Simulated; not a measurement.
**linear Se chain: one bond drawn out**

How fast does the current decay across a gap in a linear Se chain?

Method: DFT PBE, plane waves, PAW; relaxation of a chain's period, in the first sound run; inputs show where later runs differ.

## 1. The structure

The cell holds 1 atom: 1 Se. Its edges and angles: a = 7.500 Å, b = 7.500 Å, c = 2.232 Å, α = 90.0°, β = 90.0°, γ = 90.0°. Vacuum lies along a and b. The structure's axis is c.

## 2. The relaxed wire

Band widths follow the bond lengths, so the chain is relaxed first. The atoms and the third cell vector are free; the box across stays fixed as vacuum. Moments are seeded so that a magnetic state can form if it lies lower. A Fermi-Dirac smearing is set since the result may be a metal. The pressure printed is a third of the stress's trace over the whole box, vacuum included; only the stress along the axis is relaxed.

input.yaml

```yaml
crystal:
  lattice:
    - [7.5, 0.0, 0.0]
    - [0.0, 7.5, 0.0]
    - [0.0, 0.0, 2.232]
  atoms:
    - { symbol: Se, position: [0.5, 0.5, 0.0], spin: 0.3 }
magnetization:
  spin_polarized: true
kpoints:
  mp_grid: { grid: [1, 1, 36] }
scf:
  occupations: { method: fermi_dirac, width: 0.05 }
hamiltonian:
  xc: pbe
relax:
  cell: { fix: [a, b, alpha, beta, gamma] }
  max_steps: 60
```

Command:

```sh
$ dft run input.yaml --threads 4 --pin off --max-ram 8192MiB --backend cpu --events-out ev --progress --plain --runs-dir out
```

Numbers of over 12 decimals in the logs are rounded to 6 here.

Log:

```text
Engine: dft, x86_64-unknown-linux-gnu
Pseudopotentials: kind: paw
Pseudopotential: Se, paw, valence charge 16, recommended cutoff 420 eV (normal), Se.paw
Functional definition: PBE
  parameter kappa = 0.804
  parameter beta = 0.066725
  exchange = pbe_x(kappa = kappa, mu = beta*pi^2/3)
  correlation = pbe_c(beta = beta)
Crystal: 1 atoms, lattice volume = 125.550 Å³
Basis set: ecut = 420 eV, 2463 PW (Γ), exchange–correlation on 108×108×30 points (8 copies of the dense FFT grid, shifted against one another)
Bands: 13, of which v1, the nominal top of the filled ones, is band 8 counted from 1 (7 counted from 0)
Symmetry: 16 space group operations
Space group: P4/mmm (ITA 123), of the structure as read, at distance tolerance 5.0e-5 Å
Magnetic group: BNS 123.339 (UNI 999), of the structure as read, at distance tolerance 5.0e-5 Å
k-points: 19 of 36
Non-local potential: Se, projectors of the file, l = 0: 2, l = 1: 2, l = 2: 3, l = 3: 1
PAW form: soft (Blöchl's): semilocal exchange-correlation on the pseudo side does not see the compensation charge
PAW one-centre angular grid: Se, 590 points (default); XC on 64 Gauss nodes
Initial density: superposition of atomic densities (neutral atoms: chi_scale 0, normalization atom)
Starting moments: Σ|m| = 0.3 μB on 1 of 1 site
Initial wavefunctions: pseudopotential atomic-orbital guess
Functional: x = pbe(κ = 0.804, μ = 0.219515), c = pbe(β = 0.066725)
iter 1 solved again at ethr=1.42e-4 eV; its pass at ethr=3.10e-3 eV (dr2=2.27e-2 eV) is discarded
SCF iter   1: F=—  HF=-5468.341502 eV  |F-HF|=—  |Δ(HF+E_count)|=         —  Δρ=1.10e-2 (↑1.10e-2 ↓1.05e-2)  dr2=2.30e-2  dr2_m=1.29e-1  M=0.040 μB ∫|m|=0.041 μB  β_m=0.30  ethr=1.42e-4  ⟨swp⟩=1.1  Hψ=3789  notcnv=0
preconditioner: auto → Resta (q_TF=auto, 1.935 Å⁻¹)  ε∞=1.4  [insulator: Δε(μ)=0.285 eV  Ē_g=11.401 eV  σ=0.050 eV  W_gap=0.57  n_scr=20 (ndim 8)  ℏωp=7.5 eV  f_vac=0.711  D(μ)=0.71/eV (n_scr^D=4)  ε∞_Penn≈1.4  vacuum switching on, ρ_ref=9.4e-3 e/Å³]
spin=Collinear: Resta preconditioning applied to the charge; magnetization (m = ρ↑ − ρ↓) channel mixes plain (no charge-response kernel on spin).
SCF iter   2: F=—  HF=-5468.345671 eV  |F-HF|=—  |Δ(HF+E_count)|=   4.17e-3  Δρ=7.74e-3 (↑7.74e-3 ↓7.34e-3)  dr2=9.84e-3  dr2_m=6.34e-2  M=0.034 μB ∫|m|=0.035 μB  β_m=0.30  ethr=1.42e-4  ⟨swp⟩=2.3  Hψ=689  notcnv=0
SCF iter   3: F=—  HF=-5468.348800 eV  |F-HF|=—  |Δ(HF+E_count)|=   3.13e-3  Δρ=5.29e-3 (↑5.29e-3 ↓5.15e-3)  dr2=3.79e-4  dr2_m=3.12e-2  M=0.029 μB ∫|m|=0.030 μB  β_m=0.30  ethr=6.15e-5  ⟨swp⟩=2.1  Hψ=823  notcnv=0
SCF iter   4: F=—  HF=-5468.350590 eV  |F-HF|=—  |Δ(HF+E_count)|=   1.79e-3  Δρ=3.69e-3 (↑3.63e-3 ↓3.69e-3)  dr2=1.63e-5  dr2_m=1.54e-2  M=0.024 μB ∫|m|=0.025 μB  β_m=0.30  ethr=2.37e-6  ⟨swp⟩=2.0  Hψ=903  notcnv=0
SCF iter   5: F=—  HF=-5468.351556 eV  |F-HF|=—  |Δ(HF+E_count)|=   9.66e-4  Δρ=2.60e-3 (↑2.56e-3 ↓2.60e-3)  dr2=3.38e-6  dr2_m=7.64e-3  M=0.020 μB ∫|m|=0.021 μB  β_m=0.30  ethr=1.02e-7  ⟨swp⟩=2.0  Hψ=797  notcnv=0
SCF iter   6: F=—  HF=-5468.352068 eV  |F-HF|=—  |Δ(HF+E_count)|=   5.12e-4  Δρ=1.81e-3 (↑1.81e-3 ↓1.81e-3)  dr2=1.01e-7  dr2_m=3.78e-3  M=0.017 μB ∫|m|=0.018 μB  β_m=0.30  ethr=2.11e-8  ⟨swp⟩=2.0  Hψ=802  notcnv=0
SCF iter   7: F=—  HF=-5468.352343 eV  |F-HF|=—  |Δ(HF+E_count)|=   2.75e-4  Δρ=1.28e-3 (↑1.28e-3 ↓1.28e-3)  dr2=2.67e-8  dr2_m=1.88e-3  M=0.014 μB ∫|m|=0.015 μB  β_m=0.30  ethr=6.32e-10  ⟨swp⟩=2.8  Hψ=1058  notcnv=0
Mixer restart at iter 7: flushing history
spin-set hold released at iteration 7 (site moments contracting): the magnetisation degrees of freedom join the quasi-Newton model from the next iteration; the mixer history was flushed
SCF iter   8: F=—  HF=-5468.352493 eV  |F-HF|=—  |Δ(HF+E_count)|=   1.50e-4  Δρ=9.03e-4 (↑9.03e-4 ↓9.03e-4)  dr2=1.48e-8  dr2_m=9.39e-4  M=0.012 μB ∫|m|=0.013 μB  β_m=0.65  ethr=1.67e-10  ⟨swp⟩=3.0  Hψ=916  notcnv=0
SCF iter   9: F=—  HF=-5468.352688 eV  |F-HF|=—  |Δ(HF+E_count)|=   1.96e-4  Δρ=7.21e-5 (↑7.21e-5 ↓7.18e-5)  dr2=1.34e-9  dr2_m=5.97e-6  M=0.004 μB ∫|m|=0.004 μB  β_m=0.82  ethr=9.25e-11  ⟨swp⟩=4.1  Hψ=1152  notcnv=0
SCF iter  10: F=—  HF=-5468.352700 eV  |F-HF|=—  |Δ(HF+E_count)|=   1.19e-5  Δρ=3.83e-5 (↑3.82e-5 ↓3.83e-5)  dr2=3.52e-10  dr2_m=1.68e-6  M=0.002 μB ∫|m|=0.003 μB  β_m=0.91  ethr=8.35e-12  ⟨swp⟩=4.9  Hψ=1499  notcnv=0
SCF iter  11: F=—  HF=-5468.352704 eV  |F-HF|=—  |Δ(HF+E_count)|=   4.04e-6  Δρ=3.95e-6 (↑3.95e-6 ↓3.69e-6)  dr2=2.21e-9  dr2_m=1.65e-8  M=0.000 μB ∫|m|=0.000 μB  β_m=0.95  ethr=2.20e-12  ⟨swp⟩=4.9  Hψ=1525  notcnv=0
SCF iter  12: F=—  HF=-5468.352704 eV  |F-HF|=—  |Δ(HF+E_count)|=   4.55e-8  Δρ=7.86e-7 (↑6.06e-7 ↓7.86e-7)  dr2=1.52e-9  dr2_m=3.17e-10  M=0.000 μB ∫|m|=0.000 μB  β_m=0.77  ethr=2.20e-12  ⟨swp⟩=3.9  Hψ=1353  notcnv=0
SCF iter  13: F=-5468.352704 eV  HF=-5468.352704 eV  |F-HF|=1.46e-11  |Δ(HF+E_count)|=   2.87e-9  Δρ=8.59e-8 (↑8.59e-8 ↓8.38e-8)  dr2=1.05e-13  dr2_m=8.20e-12  M=0.000 μB ∫|m|=0.000 μB  ethr=2.20e-12  ⟨swp⟩=3.0  Hψ=1213  notcnv=0
WARN: the starting moments were not kept: the SCF closed with an absolute magnetisation of 1.8e-6 μB, where they sum to 0.3 μB in size (1 site). That is at most 0.1 of that sum. Measured as dr2_m measures the in/out step, that magnetisation stands 5.4e-13 eV from none, at or under the dr2_threshold of 1.0e-7 eV: it is no larger than a step whose dr2_m would equal this threshold. The system may hold no moment; this SC [...]
SCF 1 converged in 13 iterations: F = -5468.352704 eV  dr2 = 1.05e-13
  greatest PAW one-centre occupation: 1.000 electrons in one spin orbital (limit 2), on the Se atom at site 0 (counted from 0), in its partial waves of l = 2
relax step   1: F+E_penalty+E_count = -5468.35270443 eV  Δ(F+E_penalty+E_count) = +0.000e0 eV  max|allowed force component| = 0.000e0 eV/Å  Δτ_max = 0.0000 Å  P = +2.345 GPa  Ω = 125.550 Å³  fix = [a, b, alpha, beta, gamma]  reactions: a +0.080, b +0.080 GPa  (13 SCF iters, dr2 threshold 1.00e-7 eV, accepted)
Crystal: 1 atoms, lattice volume = 131.671 Å³
Basis set: ecut = 420 eV, 2551 PW (Γ), exchange–correlation on 108×108×30 points (8 copies of the dense FFT grid, shifted against one another)
Initial density: handed on by an earlier stage of this run
Starting moments: Σ|m| = 0.3 μB on 1 of 1 site; this step starts from the density that it was given
Initial wavefunctions: those handed on with the density
iter 1 solved again at ethr=6.16e-5 eV; its pass at ethr=3.10e-3 eV (dr2=9.85e-3 eV) is discarded
[...]
relax step   4: F+E_penalty+E_count = -5468.50462873 eV  Δ(F+E_penalty+E_count) = -4.583e-4 eV  max|allowed force component| = 0.000e0 eV/Å  Δτ_max = 0.0000 Å  P = +0.060 GPa  Ω = 133.420 Å³  energy of the carried Pulay correction = -1.373e-4 eV  fix = [a, b, alpha, beta, gamma]  reactions: a +0.084, b +0.084 GPa  (7 SCF iters, dr2 threshold 1.00e-7 eV, accepted)
Basis set: ecut = 420 eV, 2599 PW (Γ), exchange–correlation on 108×108×32 points (8 copies of the dense FFT grid, shifted against one another)
Initial wavefunctions: pseudopotential atomic-orbital guess (no wavefunctions were taken with the density)
iter 1 solved again at ethr=1.25e-7 eV; its pass at ethr=3.10e-3 eV (dr2=2.01e-5 eV) is discarded
SCF iter   1: F=—  HF=-5468.496063 eV  |F-HF|=—  |Δ(HF+E_count)|=         —  Δρ=2.17e-4 (↑2.17e-4 ↓2.17e-4)  dr2=5.47e-6  dr2_m=1.22e-12  M=-0.000 μB ∫|m|=0.000 μB  β_m=0.30  ethr=1.25e-7  ⟨swp⟩=3.1  Hψ=4238  notcnv=0
preconditioner: auto → Resta (q_TF=auto, 1.916 Å⁻¹)  ε∞=1.4  [insulator: Δε(μ)=0.352 eV  Ē_g=12.457 eV  σ=0.050 eV  W_gap=0.75  n_scr=20 (ndim 8)  ℏωp=7.9 eV  f_vac=0.719  D(μ)=0.87/eV (n_scr^D=4)  ε∞_Penn≈1.4  vacuum switching on, ρ_ref=1.1e-2 e/Å³]
spin=Collinear: Resta preconditioning applied to the charge; magnetization (m = ρ↑ − ρ↓) channel mixes plain (no charge-response kernel on spin).
SCF iter   2: F=—  HF=-5468.499957 eV  |F-HF|=—  |Δ(HF+E_count)|=   3.89e-3  Δρ=1.52e-4 (↑1.52e-4 ↓1.52e-4)  dr2=2.68e-6  dr2_m=9.18e-13  M=-0.000 μB ∫|m|=0.000 μB  β_m=0.62  ethr=3.42e-8  ⟨swp⟩=2.0  Hψ=794  notcnv=0
SCF iter   3: F=—  HF=-5468.504900 eV  |F-HF|=—  |Δ(HF+E_count)|=   4.94e-3  Δρ=1.11e-5 (↑1.11e-5 ↓1.11e-5)  dr2=2.52e-7  dr2_m=1.81e-13  M=-0.000 μB ∫|m|=0.000 μB  β_m=0.54  ethr=1.67e-8  ⟨swp⟩=2.0  Hψ=798  notcnv=0
SCF iter   4: F=—  HF=-5468.504932 eV  |F-HF|=—  |Δ(HF+E_count)|=   3.19e-5  Δρ=2.40e-6 (↑2.39e-6 ↓2.40e-6)  dr2=7.19e-8  dr2_m=1.01e-13  M=-0.000 μB ∫|m|=0.000 μB  β_m=0.70  ethr=1.58e-9  ⟨swp⟩=2.0  Hψ=610  notcnv=0
SCF iter   5: F=—  HF=-5468.504932 eV  |F-HF|=—  |Δ(HF+E_count)|=   2.68e-7  Δρ=8.56e-7 (↑8.48e-7 ↓8.56e-7)  dr2=9.97e-9  dr2_m=4.52e-14  M=-0.000 μB ∫|m|=0.000 μB  β_m=0.68  ethr=4.49e-10  ⟨swp⟩=1.8  Hψ=558  notcnv=0
SCF iter   6: F=—  HF=-5468.504932 eV  |F-HF|=—  |Δ(HF+E_count)|=   3.31e-8  Δρ=3.08e-7 (↑3.02e-7 ↓3.08e-7)  dr2=1.95e-9  dr2_m=1.94e-14  M=-0.000 μB ∫|m|=0.000 μB  β_m=0.84  ethr=6.23e-11  ⟨swp⟩=2.5  Hψ=757  notcnv=0
SCF iter   7: F=—  HF=-5468.504932 eV  |F-HF|=—  |Δ(HF+E_count)|=   2.37e-9  Δρ=4.68e-8 (↑4.49e-8 ↓4.68e-8)  dr2=5.37e-11  dr2_m=2.75e-15  M=-0.000 μB ∫|m|=0.000 μB  β_m=0.88  ethr=1.22e-11  ⟨swp⟩=1.9  Hψ=572  notcnv=0
SCF iter   8: F=—  HF=-5468.504712 eV  |F-HF|=—  |Δ(HF+E_count)|=   2.19e-4  Δρ=7.44e-7 (↑7.44e-7 ↓7.43e-7)  dr2=5.13e-9  dr2_m=5.07e-16  M=-0.000 μB ∫|m|=0.000 μB  β_m=0.88  ethr=1.00e-12  ⟨swp⟩=8.7  Hψ=2226  notcnv=0
SCF iter   9: F=—  HF=-5468.504712 eV  |F-HF|=—  |Δ(HF+E_count)|=  2.18e-11  Δρ=7.44e-7 (↑7.44e-7 ↓7.43e-7)  dr2=5.12e-9  dr2_m=5.90e-16  M=-0.000 μB ∫|m|=0.000 μB  β_m=0.57  ethr=1.00e-12  ⟨swp⟩=2.0  Hψ=630  notcnv=0
SCF iter  10: F=—  HF=-5468.504712 eV  |F-HF|=—  |Δ(HF+E_count)|=  3.11e-10  Δρ=7.19e-7 (↑7.19e-7 ↓7.19e-7)  dr2=4.90e-9  dr2_m=1.84e-16  M=-0.000 μB ∫|m|=0.000 μB  β_m=0.34  ethr=1.00e-12  ⟨swp⟩=1.0  Hψ=494  notcnv=0
SCF iter  11: F=—  HF=-5468.504712 eV  |F-HF|=—  |Δ(HF+E_count)|=  1.42e-10  Δρ=6.59e-7 (↑6.59e-7 ↓6.58e-7)  dr2=4.09e-9  dr2_m=1.69e-16  M=-0.000 μB ∫|m|=0.000 μB  β_m=0.21  ethr=1.00e-12  ⟨swp⟩=1.8  Hψ=558  notcnv=0
SCF iter  12: F=—  HF=-5468.504712 eV  |F-HF|=—  |Δ(HF+E_count)|=  6.65e-10  Δρ=4.66e-7 (↑4.66e-7 ↓4.66e-7)  dr2=1.99e-9  dr2_m=2.38e-16  M=-0.000 μB ∫|m|=0.000 μB  β_m=0.26  ethr=1.00e-12  ⟨swp⟩=2.0  Hψ=614  notcnv=0
SCF iter  13: F=—  HF=-5468.504712 eV  |F-HF|=—  |Δ(HF+E_count)|=  4.44e-10  Δρ=4.59e-7 (↑4.59e-7 ↓4.58e-7)  dr2=1.93e-9  dr2_m=5.32e-16  M=-0.000 μB ∫|m|=0.000 μB  β_m=0.25  ethr=1.00e-12  ⟨swp⟩=1.0  Hψ=494  notcnv=0
SCF iter  14: F=—  HF=-5468.504712 eV  |F-HF|=—  |Δ(HF+E_count)|=  5.55e-11  Δρ=4.00e-7 (↑4.00e-7 ↓3.99e-7)  dr2=1.45e-9  dr2_m=5.08e-16  M=-0.000 μB ∫|m|=0.000 μB  β_m=0.26  ethr=1.00e-12  ⟨swp⟩=1.7  Hψ=558  notcnv=0
SCF iter  15: F=-5468.504712 eV  HF=-5468.504712 eV  |F-HF|=3.64e-9  |Δ(HF+E_count)|=   2.09e-9  Δρ=5.85e-8 (↑5.85e-8 ↓5.79e-8)  dr2=8.38e-12  dr2_m=7.11e-16  M=-0.000 μB ∫|m|=0.000 μB  ethr=1.00e-12  ⟨swp⟩=3.9  Hψ=2102  notcnv=0
the starting moments were not kept: the SCF closed with an absolute magnetisation of 3.7e-8 μB, where they sum to 0.3 μB in size (1 site). That is at most 0.1 of that sum. Measured as dr2_m measures the in/out step, that magnetisation stands 3.2e-16 eV from none, at or under the dr2_threshold of 1.0e-11 eV: it is no larger than a step whose dr2_m would equal this threshold.
SCF 5 converged in 15 iterations: F = -5468.504712 eV  dr2 = 8.38e-12
relax step   5: F+E_penalty+E_count = -5468.50471249 eV  Δ(F+E_penalty+E_count) = -8.376e-5 eV  max|allowed force component| = 0.000e0 eV/Å  Δτ_max = 0.0000 Å  P = +0.059 GPa  Ω = 133.420 Å³  fix = [a, b, alpha, beta, gamma]  reactions: a +0.083, b +0.083 GPa  stress off target by 9.64e-3 GPa on what of the cell is left free  SCF on the basis re-selected at this cell (its energy is not comparable with the rows above)  (15 SCF iters)
basis re-selected at this cell: Δ(F+E_penalty+E_count) = -8.376e-5 eV, ΔP = -0.001 GPa vs the last step (what re-selecting the basis moved, of the pressure what is left beyond the Pulay correction that the steps carried, after the strain that the cell walked since its last selection, with what the two solves' SCF thresholds leave and, on support functions, any second-order correction that the steps lacked; it is no measure of the basis error at this ecutwfc). The dense FFT grid was sized anew with the basis: this SCF ran on 54×54×16 points, the steps before it on 54×54×15, so part of this shift can come from that change (see relax.cell in the input reference). [rest of the remark cut]
SCF converged after 15 iterations
Magnetization: -0.0000 μB (8.0000 up, 8.0000 down)
Absolute magnetization: 0.0000 μB (∫|ρ↑−ρ↓|, with the PAW one-centre terms)
Spin contamination: 0.0000 ħ² per cell (⟨S²⟩ above its minimum at these occupations)
Per-site moments (μB) at R_I (Å): [(-1.7895125619503403e-8, 0.978410)]
Free energy (F): -5468.504712 eV
Harris-Foulkes:  -5468.504712 eV  (|F-HF|=3.64e-9)
Internal energy: -5468.497874 eV  (E = F + TS)
E sigma→0 (E₀):  -5468.501293 eV
Entropy (-TS):   -0.006838 eV (-6.838 meV/atom)
Fermi energy:    -2.923072 eV
--- Per-component energies (eV) ---
  E_band       = -562.214412
  E_kinetic    = 116.418497
  E_local      = -4890.307625  (includes V_loc(G=0)·N_el)
  E_nonlocal   = -594.395768
  E_hartree    = 2342.437395
  E_xc         = -102.773052
  E_vxc        = -96.163440  (∫ρ·V_xc dr)
  E_paw        = -1912.088952  (= ΣΔE_a)
  E_vpaw       = 217.359905  (= ΣTr[D̂ρ^β])
  E_aug_tail   = -0.000605  (compensation charges beyond the density's cutoff)
  E_ewald      = -427.787763
  E_smearing   = -0.006838  (= −TS)
  E_closure    = 0.000000  (closes the sum)
  Σ components = -5468.504712   (vs F -5468.504712, Δ=0.00e0)
--- Forces (eV/Å), atoms counted from 1 ---
  atom   1  Se     0.00000000     0.00000000     0.00000000
  max |Σ_I F_I| component: 5.68e-29 eV/Å
--- Stress (GPa, compression-positive) ---
        0.083127       0.000000       0.000000
        0.000000       0.083127       0.000000
        0.000000       0.000000       0.009638
  P = ⅓ Tr σ = 0.0586 GPa (0.586 kbar)
--- Relaxed structure (4 steps of the walk, 4 accepted, 1 SCFs on fresh bases) ---
  F+E_penalty+E_count = -5468.50471249 eV   max|allowed force component| = 0.000e0 eV/Å   (the final SCF, on the basis selected at the relaxed cell)
  cell:  # Å, volume = 133.4195 Å³
    - [7.5, 0.0, 0.0]
    - [0.0, 7.5, 0.0]
    - [0.0, 0.0, 2.371903]
  atoms:
    - { symbol: Se, position: [0.5, 0.5, 0.0] }
```

Wall time 8 s (4 threads of Intel Xeon Platinum 8488C (Sapphire Rapids), shared host); peak memory 0.48 GiB.

Step by step:

```tsv
step	energy less that of the first step (eV)	largest force component (eV/Å)	pressure (GPa)	volume (Å³)
1	0.0000	0.0000	2.34	125.55
2	-0.1456	0.0000	0.45	131.67
3	-0.1515	0.0000	0.16	132.95
4	-0.1519	0.0000	0.06	133.42
5*	-0.1520	0.0000	0.06	133.42
```

Relaxation steps marked * repeat the geometry before them on a plane-wave basis chosen anew for their cell, so energy and pressure can jump there.

```tsv
cell as run	before	after	change
c (Å)	2.232	2.372	+6.3 %
```

Final coordinates:

```xyz
1
Lattice="7.5000 0.0000 0.0000 0.0000 7.5000 0.0000 0.0000 0.0000 2.3719" Properties=species:S:1:pos:R:3
Se    3.7500    3.7500    0.0000
```

This step gave:

```yaml
energy_at_zero_smearing: -5468.5013 eV
cell_length_along_the_wire: 2.372 Å
```

The cell's length comes to 2.372 Å with no moment.

## 3. Bands of the perfect wire

This step: DFT PBE, plane waves, PAW; channels and complex bands of a perfect chain.

At the relaxed period the Bloch states of the perfect chain are found at each energy: those that move forward count the open channels, and those that decay describe how a disturbance dies away inside the wire itself. An energy step of 0.035 eV is under the 0.039 eV that the program asks for its thermal average at 300 K.

input.yaml

```yaml
crystal:
  lattice:
    - [7.5, 0.0, 0.0]
    - [0.0, 7.5, 0.0]
    - [0.0, 0.0, 2.3719027393]
  atoms:
    - { symbol: Se, position: [0.5, 0.5, 0.0] }
kpoints:
  mp_grid: { grid: [1, 1, 34] }
scf:
  occupations: { method: fermi_dirac, width: 0.05 }
hamiltonian:
  xc: pbe
output:
  transmission:
    e_range: [-2, 2]
    de: 0.035
    kmesh: [1, 1]
    reduced_basis: true
    leads: [[0, 0]]
```

Log:

```text
[...]
Crystal: 1 atoms, lattice volume = 133.420 Å³
Basis set: ecut = 420 eV, 2599 PW (Γ)
Bands: 12, of which v1, the nominal top of the filled ones, is band 8 counted from 1 (7 counted from 0)
Symmetry: 16 space group operations
[...]
k-points: 18 of 34
[...]
SCF iter   1: F=—  HF=-5468.510467 eV  |F-HF|=—  |Δ(HF+E_count)|=         —  Δρ=3.53e-3  dr2=2.53e-2  ethr=1.77e-3  ⟨swp⟩=5.6  Hψ=1288  notcnv=0
[...]
SCF iter   6: F=-5468.501920 eV  HF=-5468.501920 eV  |F-HF|=1.62e-9  |Δ(HF+E_count)|=   3.70e-7  Δρ=1.34e-6  dr2=2.49e-9  ethr=6.25e-10  ⟨swp⟩=4.4  Hψ=842  notcnv=0
SCF 1 converged in 6 iterations: F = -5468.501920 eV  dr2 = 2.49e-9
[...]
transmission: 3 of 18 steps passed
transmission: 6 of 18 steps passed
[...]
transmission: 18 of 18 steps passed
SCF converged after 6 iterations
Free energy (F): -5468.501920 eV
[...]
Internal energy: -5468.494455 eV  (E = F + TS)
E sigma→0 (E₀):  -5468.498188 eV
Entropy (-TS):   -0.007465 eV (-7.465 meV/atom)
Fermi energy:    -2.966112 eV
[...]
--- Band table (eV; the first three rows and the last of 18) ---
  k-point 0: bands = [... 4 lower, -50.7340, -17.6807, -6.0427, -6.0427, 0.9240, 2.7286, 3.8870, 4.1687]
  k-point 1: bands = [... 4 lower, -50.7340, -17.6587, -6.0215, -6.0215, 0.9463, 2.7515, 3.9097, 4.1912]
  k-point 2: bands = [... 4 lower, -50.7338, -17.5928, -5.9581, -5.9581, 1.0129, 2.8204, 3.9779, 4.2585]
  k-point 17: bands = [... 4 lower, -50.7295, -12.5124, -9.3838, -2.0072, -2.0072, 4.5480, 4.5480, 7.5579]
--- Transmission ---
  basis      : 497 plane waves across, 3 finite elements along
  points     : 1, standing for a mesh of 1 x 1
  filling    : by the input's occupations and mesh, since the crystals that have channels conduct as metals do. If one of these is a semiconductor, that mesh has misplaced its level
  energies   : 115 from -2.000000 to 1.990000 eV about the Fermi level, 0.035000 eV apart; the leads are filled to 0.000000 eV, and channels, transmission and decay are at -0.005000 eV
  crystal 0  : Se1, at the sites [0, 0], period 2.3719 Å: whole cells are its period
    offset         : up to 0.0000 Å between an atom of the period and one for which it stands
    filled         : 15.6 meV under the level at which it is neutral
    channels       : 3.000000e0 a spin
    conductance    : 4.1323e14 S/m² at 300 K; may be off by some 0.0 % by where its bands' edges are placed, 0.0 % from the distance to neutral
```

The job ended after 4.8 s (4 threads; peak memory 0.5 GiB).

This step gave:

```yaml
energy_at_zero_smearing: -5468.4982 eV
channels_at_the_energy_nearest_the_fermi_level_one_spin: 3
conductance_of_the_lead_as_this_run_defines_it: 3.000 G₀
band_gap: 0 eV
```

Table of open channels of the lead, one spin by energy, zero at the Fermi level:

```tsv
energy (eV)	open channels of the lead, one spin
-2.000	3
-1.790	3
-1.615	3
-1.405	3
-1.195	3
-0.985	3
-0.810	3
-0.600	3
-0.390	3
-0.215	3
-0.005	3
0.205	3
0.415	3
0.590	3
0.800	3
1.010	1
1.185	1
1.395	1
1.605	1
1.815	1
```

The slowest values at each energy, most degenerate partners merged, listed up to 1.5 1/Å. Im kz of the slowest decaying states against energy, zero at the Fermi level:

```tsv
energy (eV)	decay 1 (Å⁻¹)	decay 2 (Å⁻¹)	decay 3 (Å⁻¹)	decay 4 (Å⁻¹)
-2.000	1.25	1.43	-	-
-1.790	1.23	1.41	-	-
-1.615	1.21	1.39	-	-
-1.405	1.19	1.37	1.48	1.50
-1.195	1.16	1.35	1.46	1.48
-0.985	1.14	1.33	1.44	1.46
-0.810	1.12	1.31	1.43	1.45
-0.600	1.09	1.29	1.41	1.43
-0.390	1.07	1.27	1.39	1.41
-0.215	1.04	1.25	1.37	1.39
-0.005	1.02	1.23	1.35	1.37
0.205	0.989	1.20	1.33	1.35
0.415	0.961	1.18	1.31	1.33
0.590	0.936	1.16	1.29	1.31
0.800	0.906	1.14	1.27	1.29
1.010	0.0654	0.875	1.11	1.25
1.185	0.135	0.848	1.09	1.23
1.395	0.182	0.815	1.07	1.21
1.605	0.215	0.780	1.04	1.18
1.815	0.241	0.743	1.01	1.16
```

By hand: the program gives 4.1323 × 10^14 S/m² over the cell's cross-section of 56.25 Å² = 5.625 × 10^-19 m², so one cell conducts 2.324 × 10^-4 S. Divided by G0 = 2e²/h = 7.748 × 10^-5 S this is 3.00 G0, a resistance of 4.30 kΩ.

At the computed energy nearest the Fermi level there are 3 channels a spin, and the thermal average gives 3.00 G₀.

(Continued in part 2 of 4.)

[Logs are printed without paths, hosts, clocks, repeated set-up lines and the standing remarks that a program may print on its own settings, such as how far it seeks lower states.]

[Hosts, paths, dates, database ids (printed as entryN), source tags and the programs' standing remarks are cut or masked in the printed files.]
